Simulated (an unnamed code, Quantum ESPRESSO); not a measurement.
# Gate doping of 1T-HgBrI, 1 layer, part 2 of 8

Aim: where the induced charge goes and how the bands change when 1T-HgBrI, 1 layer is doped by a gate.

Quantum ESPRESSO 7.5; plane-wave DFT, PBE, GBRV ultrasoft pseudopotentials; geometry by the unnamed code with PAW datasets.

So far: Starting point; Geometry from the unnamed code.

## (3) Ground state: neutral sheet, no gate

The neutral sheet is the reference for densities and bands.

Level of this step: plane-wave DFT, PBE, GBRV ultrasoft pseudopotentials (Quantum ESPRESSO 7.5).

Input file g0.in:

```
&control
  prefix = 'g0'
  outdir = './out'
  pseudo_dir = './pseudo'
  calculation = 'scf'
  tprnfor = .true.
  tefield = .true.
  dipfield = .true.
/
&system
  ibrav = 0
  nat = 3
  ntyp = 3
  ecutwfc = 40
  ecutrho = 200
  occupations = 'smearing'
  smearing = 'fd'
  degauss = 0.004
  edir = 3
  emaxpos = 0.219567
  eopreg = 0.01
  eamp = 0.0
  nbnd = 19
/
&electrons
  conv_thr = 1e-07
  mixing_beta = 0.4
  electron_maxstep = 120
  mixing_mode = 'local-TF'
/
ATOMIC_SPECIES
  I   126.9045  i_pbe_v1.uspp.F.UPF
  Hg  200.5920  hg_pbe_v1.uspp.F.UPF
  Br  79.9040  br_pbe_v1.4.uspp.F.UPF
CELL_PARAMETERS angstrom
  4.26680245090131 0.00000000000000 0.00000000000000
  -2.13340122545065 3.69515931541024 0.00000000000000
  0.00000000000000 0.00000000000000 25.04679076850000
ATOMIC_POSITIONS crystal
  I   0.666666666667 0.333333333333 0.434598354141
  Hg  -0.000000000000 -0.000000000000 0.505115192171
  Br  0.333333333333 0.666666666667 0.566682667688
K_POINTS automatic
  12 12 1 0 0 0
```

Run with:

```bash
> OMP_NUM_THREADS=1 mpirun -n 4 pw.x -nk 4 -in g0.in > g0.out
```

Output:

```text
Program PWSCF v.7.5 starts
[citation notice left out]

     Parallel version (MPI & OpenMP), running on       4 processor cores
     Number of MPI processes:                 4
     Threads/MPI process:                     1

     MPI processes distributed on     1 nodes
[...]
Current dimensions of program PWSCF are:
     Max number of different atomic species (ntypx) = 10
     Max number of k-points (npk) =  40000
     Max angular momentum in pseudopotentials (lmaxx) =  4
     Presently no symmetry can be used with electric field

     K-points division:     npool     =       4
     Subspace diagonalization in iterative solution of the eigenvalue problem:
     a serial algorithm will be used

     G-vector sticks info
     --------------------
     sticks:   dense  smooth     PW     G-vecs:    dense   smooth      PW
     Sum         913     721    223               127065    91031   16013

     Using Slab Decomposition

     bravais-lattice index     =            0
     lattice parameter (alat)  =       8.0631  a.u.
     unit-cell volume          =    2664.9213 (a.u.)^3
     number of atoms/cell      =            3
     number of atomic types    =            3
     number of electrons       =        26.00
     number of Kohn-Sham states=           19
     kinetic-energy cutoff     =      40.0000  Ry
     charge density cutoff     =     200.0000  Ry
     scf convergence threshold =      1.0E-07
     mixing beta               =       0.4000
     number of iterations used =            8  local-TF  mixing
     Exchange-correlation=  SLA  PW   PBX  PBC
                           (   1   4   3   4   0   0   0)

     celldm(1)=   8.063088  celldm(2)=   0.000000  celldm(3)=   0.000000
     celldm(4)=   0.000000  celldm(5)=   0.000000  celldm(6)=   0.000000

     crystal axes: (cart. coord. in units of alat)
               a(1) = (   1.000000   0.000000   0.000000 )
               a(2) = (  -0.500000   0.866025   0.000000 )
               a(3) = (   0.000000   0.000000   5.870155 )

     reciprocal axes: (cart. coord. in units 2 pi/alat)
               b(1) = (  1.000000  0.577350 -0.000000 )
               b(2) = (  0.000000  1.154701  0.000000 )
               b(3) = (  0.000000 -0.000000  0.170353 )

     PseudoPot. # 1 for I  read from file:
     ./pseudo/i_pbe_v1.uspp.F.UPF
     Pseudo is Ultrasoft + core correction, Zval =  7.0
     Generated by new atomic code, or converted to UPF format
     Using radial grid of  893 points,  6 beta functions with:
                l(1) =   0
                l(2) =   0
                l(3) =   1
                l(4) =   1
                l(5) =   2
                l(6) =   2
     Q(r) pseudized with  8 coefficients,  rinner =    1.500   1.500   1.500
                                                       1.500   1.500

     PseudoPot. # 2 for Hg read from file:
     ./pseudo/hg_pbe_v1.uspp.F.UPF
     Pseudo is Ultrasoft + core correction, Zval = 12.0
     Generated by new atomic code, or converted to UPF format
     Using radial grid of  985 points,  6 beta functions with:
                l(1) =   0
                l(2) =   0
                l(3) =   1
                l(4) =   1
                l(5) =   2
                l(6) =   2
     Q(r) pseudized with  8 coefficients,  rinner =    2.000   2.000   2.000
                                                       2.000   2.000

     PseudoPot. # 3 for Br read from file:
     ./pseudo/br_pbe_v1.4.uspp.F.UPF
     Pseudo is Ultrasoft + core correction, Zval =  7.0
     Generated by new atomic code, or converted to UPF format
     Using radial grid of  879 points,  6 beta functions with:
                l(1) =   0
                l(2) =   0
                l(3) =   1
                l(4) =   1
                l(5) =   2
                l(6) =   2
     Q(r) pseudized with  8 coefficients,  rinner =    1.100   1.100   1.100
                                                       1.100   1.100

     atomic species   valence    mass     pseudopotential
     I                 7.00   126.90450     I ( 1.00)
     Hg               12.00   200.59200     Hg( 1.00)
     Br                7.00    79.90400     Br( 1.00)

     No symmetry found

   Cartesian axes

     site n.     atom                  positions (alat units)
         1        I      tau(   1) = (   0.5000000   0.2886751   2.5511596  )
         2        Hg     tau(   2) = (   0.0000000   0.0000000   2.9651044  )
         3        Br     tau(   3) = (  -0.0000000   0.5773503   3.3265150  )

     number of k points=    74  Fermi-Dirac smearing, width (Ry)=  0.0040
                       cart. coord. in units 2pi/alat
        k(    1) = (   0.0000000   0.0000000   0.0000000), wk =   0.0138889
        k(    2) = (   0.0000000   0.0962250   0.0000000), wk =   0.0277778
        k(    3) = (   0.0000000   0.1924501   0.0000000), wk =   0.0277778
        k(    4) = (   0.0000000   0.2886751   0.0000000), wk =   0.0277778
        k(    5) = (   0.0000000   0.3849002   0.0000000), wk =   0.0277778
        k(    6) = (   0.0000000   0.4811252   0.0000000), wk =   0.0277778
        k(    7) = (   0.0000000  -0.5773503   0.0000000), wk =   0.0138889
        k(    8) = (   0.0833333   0.0481125   0.0000000), wk =   0.0277778
        k(    9) = (   0.0833333   0.1443376   0.0000000), wk =   0.0277778
        k(   10) = (   0.0833333   0.2405626   0.0000000), wk =   0.0277778
[...]
k(   74) = (  -0.5000000  -0.8660254   0.0000000), wk =   0.0138889

     Dense  grid:   127065 G-vectors     FFT dimensions: (  40,  40, 216)

     Smooth grid:    91031 G-vectors     FFT dimensions: (  36,  36, 192)

     Check: negative core charge=   -0.000001

     Initial potential from superposition of free atoms

     starting charge      25.9998, renormalised to      26.0000

     negative rho (up, down):  2.545E-04 0.000E+00

     Adding external electric field

     Computed dipole along edir(3) :
        Dipole               -0.0003 Ry au,         -0.0007 Debye
        Dipole field         -0.0000 Ry au,

        Potential amp.        0.0001 Ry
        Total length         46.8583 bohr

     Starting wfcs are   17 randomized atomic wfcs +    2 random wfcs

     Self-consistent Calculation

     iteration #  1     ecut=    40.00 Ry     beta= 0.40
     Davidson diagonalization with overlap
[...]
iteration #  6     ecut=    40.00 Ry     beta= 0.40
[...]
negative rho (up, down):  7.143E-03 0.000E+00

[...]
Dipole                0.0210 Ry au,          0.0533 Debye
[...]
total energy              =    -220.34439736 Ry
     estimated scf accuracy    <       0.00051108 Ry

     iteration #  7     ecut=    40.00 Ry     beta= 0.40
[...]
c_bands:  1 eigenvalues not converged
     c_bands:  1 eigenvalues not converged
     c_bands:  1 eigenvalues not converged
     c_bands:  1 eigenvalues not converged
[...]
negative rho (up, down):  5.698E-03 0.000E+00

[...]
Dipole                0.0020 Ry au,          0.0052 Debye
[...]
total energy              =    -220.34435053 Ry
     estimated scf accuracy    <       0.00017873 Ry

     iteration #  8     ecut=    40.00 Ry     beta= 0.40
[...]
negative rho (up, down):  3.077E-03 0.000E+00

[...]
Dipole               -0.0354 Ry au,         -0.0899 Debye
[...]
total energy              =    -220.34427804 Ry
     estimated scf accuracy    <       0.00009768 Ry

     iteration #  9     ecut=    40.00 Ry     beta= 0.40
[...]
negative rho (up, down):  2.537E-03 0.000E+00

[...]
Dipole               -0.0491 Ry au,         -0.1247 Debye
[...]
total energy              =    -220.34426047 Ry
     estimated scf accuracy    <       0.00014869 Ry

     iteration # 10     ecut=    40.00 Ry     beta= 0.40
[...]
negative rho (up, down):  1.287E-03 0.000E+00

[...]
Dipole               -0.0698 Ry au,         -0.1774 Debye
[...]
total energy              =    -220.34422281 Ry
     estimated scf accuracy    <       0.00007136 Ry

     iteration # 11     ecut=    40.00 Ry     beta= 0.40
[...]
negative rho (up, down):  9.874E-04 0.000E+00

[...]
Dipole               -0.0733 Ry au,         -0.1862 Debye
[...]
total energy              =    -220.34422786 Ry
     estimated scf accuracy    <       0.00001423 Ry

     iteration # 12     ecut=    40.00 Ry     beta= 0.40
[...]
negative rho (up, down):  5.284E-04 0.000E+00

[...]
Dipole               -0.0769 Ry au,         -0.1955 Debye
[...]
total energy              =    -220.34422885 Ry
     estimated scf accuracy    <       0.00000691 Ry

     iteration # 13     ecut=    40.00 Ry     beta= 0.40
[...]
negative rho (up, down):  3.305E-04 0.000E+00

[...]
Dipole               -0.0784 Ry au,         -0.1993 Debye
[...]
total energy              =    -220.34422928 Ry
     estimated scf accuracy    <       0.00000101 Ry

     iteration # 14     ecut=    40.00 Ry     beta= 0.40
[...]
negative rho (up, down):  1.763E-04 0.000E+00

[...]
Dipole               -0.0799 Ry au,         -0.2030 Debye
[...]
total energy              =    -220.34422935 Ry
     estimated scf accuracy    <       0.00000060 Ry

     iteration # 15     ecut=    40.00 Ry     beta= 0.40
[...]
negative rho (up, down):  1.538E-04 0.000E+00

[...]
Dipole               -0.0804 Ry au,         -0.2044 Debye
[...]
total energy              =    -220.34422941 Ry
     estimated scf accuracy    <       0.00000010 Ry

     iteration # 16     ecut=    40.00 Ry     beta= 0.40
[...]
negative rho (up, down):  1.507E-04 0.000E+00

[...]
Dipole               -0.0803 Ry au,         -0.2040 Debye
[...]
End of self-consistent calculation

          k = 0.0000 0.0000 0.0000 ( 11393 PWs)   bands (ev):

   -17.7180 -15.6474  -9.7829  -9.7829  -9.6116  -9.3744  -9.3744  -7.5106
    -4.9584  -4.8464  -4.8464  -3.8607  -3.8607  -2.2325   0.6758   1.8531
     2.2239   2.5534   3.0720

          k = 0.0000 0.0962 0.0000 ( 11322 PWs)   bands (ev):

   -17.7057 -15.6278  -9.7718  -9.7696  -9.5922  -9.3815  -9.3753  -7.5387
    -5.0116  -4.9244  -4.8885  -4.0873  -3.8911  -2.0720   0.9271   1.8468
     2.2515   2.4657   2.8494

          k = 0.0000 0.1925 0.0000 ( 11340 PWs)   bands (ev):

   -17.6721 -15.5722  -9.7449  -9.7304  -9.5398  -9.4023  -9.3729  -7.6241
    -5.3731  -5.0106  -4.8785  -4.5348  -3.9606  -1.8155   1.2852   1.8930
     2.3927   2.6072   3.0489

          k = 0.0000 0.2887 0.0000 ( 11374 PWs)   bands (ev):

   -17.6265 -15.4911  -9.7182  -9.6723  -9.4750  -9.4280  -9.3556  -7.7546
    -5.7966  -5.1902  -5.1425  -4.6072  -4.0308  -1.7685   1.2796   2.3207
     2.7637   2.9931   3.3752

          k = 0.0000 0.3849 0.0000 ( 11398 PWs)   bands (ev):

   -17.5812 -15.4034  -9.7052  -9.6250  -9.4820  -9.3736  -9.3192  -7.8852
    -6.2388  -5.4055  -5.3793  -4.4815  -4.0816  -1.9499   1.3196   2.6202
     3.1748   3.4968   3.7294

          k = 0.0000 0.4811 0.0000 ( 11426 PWs)   bands (ev):

   -17.5483 -15.3343  -9.7039  -9.6323  -9.4841  -9.2966  -9.2805  -7.9679
    -6.5912  -5.5217  -5.5146  -4.3791  -4.1107  -2.1620   1.3352   2.7814
     3.4081   3.4610   3.8258

[...]
the Fermi energy is    -3.0500 ev

!    total energy              =    -220.34422943 Ry
     estimated scf accuracy    <       0.00000002 Ry
     smearing contrib. (-TS)   =      -0.00000001 Ry
     internal energy E=F+TS    =    -220.34422943 Ry

     The total energy is F=E-TS. E is the sum of the following terms:
     one-electron contribution =    -817.60770148 Ry
     hartree contribution      =     417.81648841 Ry
     xc contribution           =    -113.53769113 Ry
     ewald contribution        =     292.98464439 Ry
     electric field correction =       0.00003039 Ry

     convergence has been achieved in  16 iterations

     negative rho (up, down):  1.507E-04 0.000E+00

     Forces acting on atoms (cartesian axes, Ry/au):

     atom    1 type  1   force =     0.00000009   -0.00000003   -0.00064544
     atom    2 type  2   force =     0.00000009    0.00000018   -0.00032718
     atom    3 type  3   force =    -0.00000018   -0.00000015    0.00097262

     Total force =     0.001212     Total SCF correction =     0.000346
     SCF correction compared to forces is large: reduce conv_thr to get better values

[...]
=------------------------------------------------------------------------------=
   JOB DONE.
=------------------------------------------------------------------------------=
[key lines of the parts left out:]
Dipole field         -0.0004 Ry au,
```

Read from the output:

| Property | Result |
| --- | --- |
| free energy | -2997.9360 eV |
| Fermi energy | -3.05 eV |
| dipole along the normal | -0.04247 e·Å |
| valence top, on the run's zero | -3.861 eV |
| conduction bottom, on the run's zero | -2.249 eV |
| gap by band count | 1.611 eV |

The run needed 16 iterations to bring the estimated error under 1e-07 Ry.

## (4) Density by pp.x

plot_num = 0 writes the valence density.

Input file g0.rho.in:

```
&inputpp
  prefix = 'g0'
  outdir = './out'
  filplot = 'g0.rho.dat'
  plot_num = 0
/
```

Run with:

```bash
> OMP_NUM_THREADS=1 mpirun -n 4 pp.x -in g0.rho.in > g0.rho.out
```

Output:

```text
[banner, memory and clock lines left out]
Program POST-PROC v.7.5 starts

          URL

     ./out/g0.save/

     IMPORTANT: XC functional enforced from input :
     Exchange-correlation= PBE
                           (   1   4   3   4   0   0   0)
     Any further DFT definition will be discarded
     Please, verify this is what you really want

     Check: negative core charge=   -0.000001

     negative rho (up, down):  1.507E-04 0.000E+00

     Adding external electric field

     Computed dipole along edir(3) :
        Dipole               -0.0803 Ry au,         -0.2040 Debye
        Dipole field         -0.0004 Ry au,

        Potential amp.        0.0355 Ry
        Total length         46.8583 bohr

     Calling punch_plot, plot_num =   0
     Writing data to file  g0.rho.dat
     Message from routine chdens:
     namelist plot not found or invalid, exiting
```

Read from the output:

* electrons by integration: 26.00 e

Mean over planes. The valence density, planar mean by z:

```
z (Å)  valence density, planar mean (e/Å³)
    7                               2.7e-5
    8                               5.0e-4
    9                              0.00955
   10                                0.134
   11                                0.237
   12                                0.329
   13                                0.493
   14                                0.281
   15                                0.137
   16                              0.00672
   17                               3.0e-4
   18                               1.4e-5
```

Valence density in the ca plane at fractional y = 0.333, with atoms of I within 0.2 Å of it. It is the smooth field of the valence electrons, not physical close to the nuclei.

Values in units of 1e-1 e/Å³, 6 rows by 16 columns, each cell a mean:
```
0.0 0.0 0.0 0.1 1.5 4.9 3.6 0.9 0.6 0.4 0.1 0.0 0.0 0.0 0.0 0.0
0.0 0.0 0.0 0.2 3.5 7.2 4.6 0.9 0.2 0.1 0.0 0.0 0.0 0.0 0.0 0.0
0.0 0.0 0.0 0.2 3.1 5.6 4.7 0.8 0.2 0.1 0.0 0.0 0.0 0.0 0.0 0.0
0.0 0.0 0.0 0.1 1.0 3.6 2.6 1.1 1.0 0.7 0.1 0.0 0.0 0.0 0.0 0.0
0.0 0.0 0.0 0.0 0.2 0.6 1.1 2.3 2.5 1.7 0.2 0.0 0.0 0.0 0.0 0.0
0.0 0.0 0.0 0.0 0.3 1.0 1.3 2.0 2.1 1.4 0.2 0.0 0.0 0.0 0.0 0.0
```
Columns run along c (16.0 Å, from fractional 0.22 to 0.86 of the cell), rows up along a (4.3 Å). Atoms in or near the plane, at fractional coordinates: I at (0.43, 0.67).

## (5) Electrostatic potential

The neutral sheet's potential is written as the reference.

Input file g0.pot.in:

```
&inputpp
  prefix = 'g0'
  outdir = './out'
  filplot = 'g0.pot.dat'
  plot_num = 11
/
```

Run with:

```bash
> OMP_NUM_THREADS=1 mpirun -n 4 pp.x -in g0.pot.in > g0.pot.out
```

[end of part 2 of 8]

[Logs are printed without paths, hosts, clocks, repeated set-up lines and the standing remarks that a program may print on its own settings, such as how far it seeks lower states.]

[Hosts, paths, dates, database ids (printed as entryN), source tags and the programs' standing remarks are cut or masked in the printed files.]

[Maps of the electrostatic potential energy from the unnamed code leave out the sawtooth potential of an applied field or a dipole correction, so their vacuum need not be flat; planar profiles and work functions include it.]
